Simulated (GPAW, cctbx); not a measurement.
# What do these deviations say about the bonding?

CsGeBr3, Pm-3m (no. 221), a = 5.5751 Å, b = 5.5751 Å, c = 5.5751 Å, α = 90.00°, β = 90.00°, γ = 90.00°.

| atom | mult. | x | y | z |
| --- | --- | --- | --- | --- |
| Cs1 | 1 | 0 | 0 | 0 |
| Br1 | 3 | 0 | 1/2 | 1/2 |
| Ge1 | 1 | 1/2 | 1/2 | 1/2 |

The structure was built from the perovskite structure type, with a starting volume within about 10 % of a database entry's, and then relaxed; it need not be the stable form.

Absolute values of the static structure factors of the conventional cell from DFT (PBE, GPAW) against free spherical atoms, in electrons:

| hkl | d (Å) | free atoms | crystal |
| --- | --- | --- | --- |
| 010 | 5.575 | 11.54 | 11.52 |
| 011 | 3.942 | 46.13 | 45.86 |
| 111 | 3.219 | 109.18 | 109.57 |
| 020 | 2.788 | 157.77 | 157.93 |
| 021 | 2.493 | 9.40 | 9.43 |
| 121 | 2.276 | 40.55 | 40.62 |
| 022 | 1.971 | 140.71 | 140.59 |
| 122 | 1.858 | 8.42 | 8.39 |
| 030 | 1.858 | 8.42 | 8.38 |
| 031 | 1.763 | 37.00 | 37.04 |

**Question.** Which way does charge move, and which reflections show it best?

Project each element's phase sum on the total phase. At low angle |F| should rise if density moves to atoms that scatter in phase and fall if it moves to atoms that scatter against it.

| hkl | Cs in phase | Br in phase | Ge in phase | change (e) | (%) |
| --- | --- | --- | --- | --- | --- |
| 010 | -1.0 | +1.0 | +1.0 | -0.02 | -0.2 |
| 011 | +1.0 | -1.0 | +1.0 | -0.27 | -0.6 |
| 111 | +1.0 | +3.0 | -1.0 | +0.39 | +0.4 |
| 020 | +1.0 | +3.0 | +1.0 | +0.16 | +0.1 |
| 021 | -1.0 | +1.0 | +1.0 | +0.03 | +0.3 |
| 121 | +1.0 | -1.0 | +1.0 | +0.07 | +0.2 |
| 022 | +1.0 | +3.0 | +1.0 | -0.12 | -0.1 |
| 122 | -1.0 | +1.0 | +1.0 | -0.03 | -0.4 |

Low-angle reflections that set elements apart and change by more than 0.05 e: 011, 111 and 121. The real-space density gives Voronoi charges Cs +0.17, Br -0.16, Ge +0.32 e. The signs that these charges predict hold for 011 and 111 and fail for 121, so the simple rule can't give the direction here. The reflections see the density near the nuclei and the atoms' change of size and shape; Voronoi cells count what crosses the midplanes.

What the underlying runs cost (CsGeBr3), on shared hosts:

| program | run | level | atoms | k-mesh | cutoff | hardware | wall time |
| --- | --- | --- | --- | --- | --- | --- | --- |
| GPAW | relaxation | PBE | 5 | 3×3×3 | 570 eV | 4 MPI ranks of Arm Neoverse V2 | 12 s |
| GPAW | SCF and density | PBE | 5 | 4×4×4 | 450 eV | 4 MPI ranks of Arm Neoverse V2 | 6.3 s |
| cctbx | structure factors | – | – | – | – | 1 thread of Arm Neoverse V2 | 0.25 s |

Each time is that of one step. Some steps read the files of earlier runs, which need not all be listed here.
